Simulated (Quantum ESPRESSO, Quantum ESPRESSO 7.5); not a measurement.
## antimonene, 1 layer: a series in the field along the normal

Aim: how the results for antimonene, 1 layer change with the field along the normal.

Program: Quantum ESPRESSO 7.5. Level of theory: plane-wave DFT, PBE, GBRV ultrasoft pseudopotentials (geometry by pw.x at PBE-D3(BJ), GBRV ultrasoft). Results are calculated unless marked as measured.

## Step 1: The starting structure

The cell holds 2 atoms: 2 Sb. Cell: a = 4.120 Å, b = 4.120 Å, c = 18.650 Å, α = 90.0°, β = 90.0°, γ = 120.0°. It derives from Sb. Vacuum lies along c.

As a file:

```cif
data_structure
_symmetry_space_group_name_H-M 'P 1'
_symmetry_Int_Tables_number 1
_cell_length_a 4.1200
_cell_length_b 4.1200
_cell_length_c 18.6500
_cell_angle_alpha 90.000
_cell_angle_beta 90.000
_cell_angle_gamma 120.000
_cell_volume 274.16
loop_
_atom_site_label
_atom_site_type_symbol
_atom_site_fract_x
_atom_site_fract_y
_atom_site_fract_z
_atom_site_occupancy
Sb1 Sb 0.66667 0.33333 0.45576 1
Sb2 Sb 0.33333 0.66667 0.54424 1
```

Set-up: Cell and atoms are relaxed without a field with a D3(BJ) correction and then held. Sawtooth field with dipole correction, 17 Å of vacuum in the starting cell, Fermi-Dirac smearing of 0.002 Ry; bands along a path at each field.

Members -0.05, 0.1, -0.1, 0.2, -0.2, 0.3 and -0.3 took the same steps and show in the table alone.

## Step 2: Variable-cell relaxation of the reference

What the set-up leaves free in this member is relaxed.

ref.relax.in

```
&control
  prefix = 'ref.relax'
  outdir = './out'
  pseudo_dir = './pseudo'
  nstep = 80
  forc_conv_thr = 0.0004
  calculation = 'vc-relax'
  etot_conv_thr = 1e-06
/
&system
  ibrav = 0
  nat = 2
  ntyp = 1
  ecutwfc = 50
  ecutrho = 250
  vdw_corr = 'grimme-d3'
  dftd3_version = 4
  occupations = 'smearing'
  smearing = 'fd'
  degauss = 0.004
/
&electrons
  conv_thr = 1e-09
  mixing_beta = 0.4
  electron_maxstep = 120
  mixing_mode = 'plain'
/
&ions
/
&cell
  cell_dofree = '2Dxy'
  press_conv_thr = 0.3
/
ATOMIC_SPECIES
  Sb  121.7600  sb_pbe_v1.4.uspp.F.UPF
CELL_PARAMETERS angstrom
  4.12000000000000 0.00000000000000 0.00000000000000
  -2.06000000000000 3.56802466359189 0.00000000000000
  0.00000000000000 0.00000000000000 18.65000000000000
ATOMIC_POSITIONS crystal
  Sb  0.666666666700 0.333333333300 0.455764075067
  Sb  0.333333333300 0.666666666700 0.544235924933
K_POINTS automatic
  12 12 1 0 0 0
```

The run is started by

```sh
OMP_NUM_THREADS=1 mpirun -n 4 pw.x -nk 4 -in ref.relax.in > ref.relax.out
```

Output:

```text
Program PWSCF v.7.5 starts
[citation notice left out]

     Parallel version (MPI & OpenMP), running on       4 processor cores
     Number of MPI processes:                 4
     Threads/MPI process:                     1

     MPI processes distributed on     1 nodes
[...]
Current dimensions of program PWSCF are:
     Max number of different atomic species (ntypx) = 10
     Max number of k-points (npk) =  40000
     Max angular momentum in pseudopotentials (lmaxx) =  4
     Message from routine setup:
     using ibrav=0 with symmetry is DISCOURAGED, use correct ibrav instead

     K-points division:     npool     =       4
     Subspace diagonalization in iterative solution of the eigenvalue problem:
     a serial algorithm will be used

     G-vector sticks info
     --------------------
     sticks:   dense  smooth     PW     G-vecs:    dense   smooth      PW
     Sum        1039     847    241               123639    88425   13813

     Using Slab Decomposition

     bravais-lattice index     =            0
     lattice parameter (alat)  =       7.7857  a.u.
     unit-cell volume          =    1850.1226 (a.u.)^3
     number of atoms/cell      =            2
     number of atomic types    =            1
     number of electrons       =        30.00
     number of Kohn-Sham states=           19
     kinetic-energy cutoff     =      50.0000  Ry
     charge density cutoff     =     250.0000  Ry
     scf convergence threshold =      1.0E-09
     mixing beta               =       0.4000
     number of iterations used =            8  plain     mixing
     energy convergence thresh.=      1.0E-06
     force convergence thresh. =      4.0E-04
     press convergence thresh. =      3.0E-01
     Exchange-correlation=  SLA  PW   PBX  PBC
                           (   1   4   3   4   0   0   0)
     nstep                     =           80

     celldm(1)=   7.785672  celldm(2)=   0.000000  celldm(3)=   0.000000
     celldm(4)=   0.000000  celldm(5)=   0.000000  celldm(6)=   0.000000

     crystal axes: (cart. coord. in units of alat)
               a(1) = (   1.000000   0.000000   0.000000 )
               a(2) = (  -0.500000   0.866025   0.000000 )
               a(3) = (   0.000000   0.000000   4.526699 )

     reciprocal axes: (cart. coord. in units 2 pi/alat)
               b(1) = (  1.000000  0.577350 -0.000000 )
               b(2) = (  0.000000  1.154701  0.000000 )
               b(3) = (  0.000000 -0.000000  0.220912 )

     PseudoPot. # 1 for Sb read from file:
     ./pseudo/sb_pbe_v1.4.uspp.F.UPF
     Pseudo is Ultrasoft + core correction, Zval = 15.0
     Generated by new atomic code, or converted to UPF format
     Using radial grid of  891 points,  6 beta functions with:
                l(1) =   0
                l(2) =   0
                l(3) =   1
                l(4) =   1
                l(5) =   2
                l(6) =   2
     Q(r) pseudized with  8 coefficients,  rinner =    1.350   1.350   1.350
                                                       1.350   1.350

     atomic species   valence    mass     pseudopotential
     Sb               15.00   121.76000     Sb( 1.00)

     12 Sym. Ops., with inversion, found

   Cartesian axes

     site n.     atom                  positions (alat units)
         1        Sb     tau(   1) = (   0.5000000   0.2886751   2.0631068  )
         2        Sb     tau(   2) = (  -0.0000000   0.5773503   2.4635922  )

     --------------------------------------------
     DFT-D3 Dispersion Correction (3-body terms):
     --------------------------------------------
       Reference C6 values for interpolation:

         atom   Coordination number   C6
         Sb         0.000           985.88
         Sb         0.975           946.94
         Sb         1.952           896.11
         Sb         2.932           834.76

       Values used:

         atom   Coordination number  R0_AB[au]  C6      C8
         Sb         3.105            3.794    835.09  89615.96
         Sb         3.105            3.794    835.09  89615.96

         Molecular C6 ( Ry / a.u.^6 ) =      3340.35

     number of k points=    19  Fermi-Dirac smearing, width (Ry)=  0.0040
                       cart. coord. in units 2pi/alat
        k(    1) = (   0.0000000   0.0000000   0.0000000), wk =   0.0138889
        k(    2) = (   0.0000000   0.0962250   0.0000000), wk =   0.0833333
        k(    3) = (   0.0000000   0.1924501   0.0000000), wk =   0.0833333
        k(    4) = (   0.0000000   0.2886751   0.0000000), wk =   0.0833333
        k(    5) = (   0.0000000   0.3849002   0.0000000), wk =   0.0833333
        k(    6) = (   0.0000000   0.4811252   0.0000000), wk =   0.0833333
        k(    7) = (   0.0000000  -0.5773503   0.0000000), wk =   0.0416667
        k(    8) = (   0.0833333   0.1443376   0.0000000), wk =   0.0833333
        k(    9) = (   0.0833333   0.2405626   0.0000000), wk =   0.1666667
        k(   10) = (   0.0833333   0.3367877   0.0000000), wk =   0.1666667
[...]
k(   19) = (   0.3333333   0.5773503   0.0000000), wk =   0.0277778

     Dense  grid:   123639 G-vectors     FFT dimensions: (  40,  40, 180)

     Smooth grid:    88425 G-vectors     FFT dimensions: (  36,  36, 160)

     Estimated max dynamical RAM per process >     194.24 MB

     Estimated total dynamical RAM >     686.42 MB

     Check: negative core charge=   -0.000003

     Initial potential from superposition of free atoms

     starting charge      28.0000, renormalised to      30.0000

     negative rho (up, down):  2.800E-04 0.000E+00
     Starting wfcs are   18 randomized atomic wfcs +    1 random wfcs

     total cpu time spent up to now is        1.2 secs

     per-process dynamical memory:    90.5 Mb

     Self-consistent Calculation

     iteration #  1     ecut=    50.00 Ry     beta= 0.40
     Davidson diagonalization with overlap
     ethr =  1.00E-02,  avg # of iterations =  8.4

     negative rho (up, down):  6.537E-06 0.000E+00

     total cpu time spent up to now is        4.0 secs

     total energy              =    -369.62658782 Ry
     estimated scf accuracy    <       2.26151167 Ry

     iteration #  2     ecut=    50.00 Ry     beta= 0.40
[...]
negative rho (up, down):  2.264E-06 0.000E+00

[...]
total energy              =    -369.90471218 Ry
     estimated scf accuracy    <       0.12221352 Ry

     iteration #  3     ecut=    50.00 Ry     beta= 0.40
[...]
negative rho (up, down):  2.093E-05 0.000E+00

[...]
0.00000000   0.00000000  -0.00000793            0.00        0.00       -1.17

     Energy error            =      1.0E-04 Ry
     Gradient error          =      3.3E-03 Ry/Bohr
     Cell gradient error     =      3.2E+00 kbar

     number of scf cycles    =   2
     number of bfgs steps    =   1

     enthalpy           old  =    -369.9265082875 Ry
     enthalpy           new  =    -369.9266112372 Ry

     CASE: enthalpy          _new < enthalpy          _old

     new trust radius        =       0.0061485623 bohr
     new conv_thr            =            8.2E-11 Ry

     new unit-cell volume =   1845.19459 a.u.^3 (   273.42963 Ang^3 )
     density =      1.47890 g/cm^3

CELL_PARAMETERS (angstrom)
   4.114509337  -0.000000000   0.000000000
  -2.057254668   3.563269610   0.000000000
   0.000000000   0.000000000  18.650000000

ATOMIC_POSITIONS (crystal)
Sb               0.6666666667        0.3333333333        0.4560494723
Sb               0.3333333333        0.6666666667        0.5439505277

[...]
NEW-OLD atomic charge density approx. for the potential
     New effective cutoffs (rho, wfc):  250.51   50.13

     Check: negative core charge=   -0.000003

     negative rho (up, down):  7.339E-05 0.000E+00

     total cpu time spent up to now is       37.7 secs

     per-process dynamical memory:    94.9 Mb

     Self-consistent Calculation

     iteration #  1     ecut=    50.00 Ry     beta= 0.40
     Davidson diagonalization with overlap
     ethr =  1.00E-06,  avg # of iterations =  4.0

     Threshold (ethr) on eigenvalues was too large:
     Diagonalizing with lowered threshold

     Davidson diagonalization with overlap
     ethr =  2.51E-09,  avg # of iterations =  3.9

     negative rho (up, down):  7.389E-05 0.000E+00

     total cpu time spent up to now is       42.3 secs

     total energy              =    -369.92668643 Ry
     estimated scf accuracy    <       0.00000080 Ry

[...]
iteration #  5     ecut=    50.00 Ry     beta= 0.40
[...]
negative rho (up, down):  7.529E-05 0.000E+00

[...]
End of self-consistent calculation

[...]
the Fermi energy is    -1.0419 ev

!    total energy              =    -369.92668649 Ry
     estimated scf accuracy    <          3.8E-11 Ry
     smearing contrib. (-TS)   =      -0.00000005 Ry
     internal energy E=F+TS    =    -369.92668645 Ry

     The total energy is F=E-TS. E is the sum of the following terms:
     one-electron contribution =   -1031.63446520 Ry
     hartree contribution      =     520.38646776 Ry
     xc contribution           =     -88.01535766 Ry
     ewald contribution        =     229.37066342 Ry
     DFT-D3 Dispersion         =      -0.03399476 Ry

     convergence has been achieved in   5 iterations

     negative rho (up, down):  7.529E-05 0.000E+00

     Forces acting on atoms (cartesian axes, Ry/au):

     atom    1 type  1   force =     0.00000000    0.00000000    0.00131097
     atom    2 type  1   force =     0.00000000    0.00000000   -0.00131097

     Total force =     0.001854     Total SCF correction =     0.000000

     Computing stress (Cartesian axis) and pressure

     negative rho (up, down):  7.529E-05 0.000E+00
          total   stress  (Ry/bohr**3)                   (kbar)     P=       -2.14
  -0.00001952   0.00000000  -0.00000000           -2.87        0.00       -0.00
   0.00000000  -0.00001952  -0.00000000            0.00       -2.87       -0.00
  -0.00000000  -0.00000000  -0.00000459           -0.00       -0.00       -0.67

     Energy error            =      7.5E-05 Ry
     Gradient error          =      1.3E-03 Ry/Bohr
     Cell gradient error     =      2.9E+00 kbar

     number of scf cycles    =   3
     number of bfgs steps    =   2

     enthalpy           old  =    -369.9266112372 Ry
     enthalpy           new  =    -369.9266864909 Ry

     CASE: enthalpy          _new < enthalpy          _old

     new trust radius        =       0.0092228435 bohr
     new conv_thr            =            3.3E-11 Ry

     new unit-cell volume =   1841.23498 a.u.^3 (   272.84287 Ang^3 )
     density =      1.48208 g/cm^3

CELL_PARAMETERS (angstrom)
   4.110092292  -0.000000000   0.000000000
  -2.055046146   3.559444337   0.000000000
   0.000000000   0.000000000  18.650000000

ATOMIC_POSITIONS (crystal)
Sb               0.6666666667        0.3333333333        0.4561746686
Sb               0.3333333333        0.6666666667        0.5438253314

[...]
NEW-OLD atomic charge density approx. for the potential
     New effective cutoffs (rho, wfc):  250.97   50.23

     Check: negative core charge=   -0.000003

     negative rho (up, down):  7.508E-05 0.000E+00

     total cpu time spent up to now is       51.3 secs

     per-process dynamical memory:    94.9 Mb

[...]
!    total energy              =    -369.92676014 Ry
[...]
Total force =     0.001229     Total SCF correction =     0.000011
[...]
number of bfgs steps    =   3
[...]
new trust radius        =       0.0138342653 bohr
[...]
!    total energy              =    -369.92682978 Ry
[...]
Total force =     0.004381     Total SCF correction =     0.000039
[...]
number of bfgs steps    =   4
[...]
new trust radius        =       0.0207513979 bohr
[...]
!    total energy              =    -369.92690164 Ry
[...]
Total force =     0.007170     Total SCF correction =     0.000045
[...]
number of bfgs steps    =   5
[...]
new trust radius        =       0.0258469291 bohr
[...]
!    total energy              =    -369.92698195 Ry
[...]
Total force =     0.007989     Total SCF correction =     0.000039
[...]
number of bfgs steps    =   6
[...]
new trust radius        =       0.0284316220 bohr
[...]
!    total energy              =    -369.92706767 Ry
[...]
Total force =     0.005979     Total SCF correction =     0.000037
[...]
number of bfgs steps    =   7
[...]
new trust radius        =       0.0131116517 bohr
[...]
!    total energy              =    -369.92711005 Ry
[...]
Total force =     0.002045     Total SCF correction =     0.000009
[...]
number of bfgs steps    =   8
[...]
new trust radius        =       0.0031495272 bohr
[...]
!    total energy              =    -369.92711651 Ry
[...]
Total force =     0.000243     Total SCF correction =     0.000006
[...]
number of bfgs steps    =   9
[...]
new trust radius        =       0.0024720170 bohr
[...]
!    total energy              =    -369.92711682 Ry
[...]
Total force =     0.000012     Total SCF correction =     0.000003
[...]
Self-consistent Calculation

     iteration #  1     ecut=    50.00 Ry     beta= 0.40
     Davidson diagonalization with overlap
     c_bands:  1 eigenvalues not converged
     c_bands:  1 eigenvalues not converged
     c_bands:  1 eigenvalues not converged
     ethr =  1.00E-06,  avg # of iterations = 19.8

     negative rho (up, down):  4.181E-06 0.000E+00

     total cpu time spent up to now is      174.0 secs

     total energy              =    -369.58981188 Ry
     estimated scf accuracy    <       2.31873978 Ry

[...]
iteration #  7     ecut=    50.00 Ry     beta= 0.40
[...]
[key lines of the parts left out:]
total energy              =    -369.92701362 Ry
the Fermi energy is    -0.8918 ev
```

Elapsed: 3.3 min, on 4 MPI ranks of Arm Neoverse V1, shared host; peak memory 0.84 GiB.

Relaxation path:

```
step  energy less that of the first step (eV)  largest force (eV/Å)  volume (Å³)
   1                                   0.0000                0.1437       274.16
   2                                  -0.0014                0.0847       273.82
   3                                  -0.0024                0.0337       273.43
   4                                  -0.0034                0.0223       272.84
   5                                  -0.0044                0.0796       271.96
   6                                  -0.0054                0.1304       270.65
   7                                  -0.0064                0.1452       269.01
   8                                  -0.0076                0.1087       267.22
   9                                  -0.0082                0.0372       266.40
  10                                  -0.0083                0.0044       266.60
  11                                  -0.0083                0.0002       266.75
  12                                  -0.0069                0.0016       266.75
```

| cell as run | before | after | change |
| --- | --- | --- | --- |
| a (Å) | 4.120 | 4.064 | -1.4 % |
| b (Å) | 4.120 | 4.064 | -1.4 % |

The relaxed structure:

```cif
data_structure
_symmetry_space_group_name_H-M 'P 1'
_symmetry_Int_Tables_number 1
_cell_length_a 4.0639
_cell_length_b 4.0639
_cell_length_c 18.6500
_cell_angle_alpha 90.000
_cell_angle_beta 90.000
_cell_angle_gamma 120.000
_cell_volume 266.75
loop_
_atom_site_label
_atom_site_type_symbol
_atom_site_fract_x
_atom_site_fract_y
_atom_site_fract_z
_atom_site_occupancy
Sb1 Sb 0.66667 0.33333 0.45566 1
Sb2 Sb 0.33333 0.66667 0.54434 1
```

 The last row is no step: it is a fresh SCF in the final cell with a new plane-wave basis, +1 meV from the row before.

This step gave:

| Item | Value |
| --- | --- |
| free energy | -5033.1134 eV |
| Fermi energy | -0.8917 eV |

(Part 1 of 4 ends here.)

[Logs are printed without paths, hosts, clocks, repeated set-up lines and the standing remarks that a program may print on its own settings, such as how far it seeks lower states.]

[Hosts, paths, dates, database ids (printed as entryN), source tags and the programs' standing remarks are cut or masked in the printed files.]

[Maps of the electrostatic potential energy from the unnamed code leave out the sawtooth potential of an applied field or a dipole correction, so their vacuum need not be flat; planar profiles and work functions include it.]
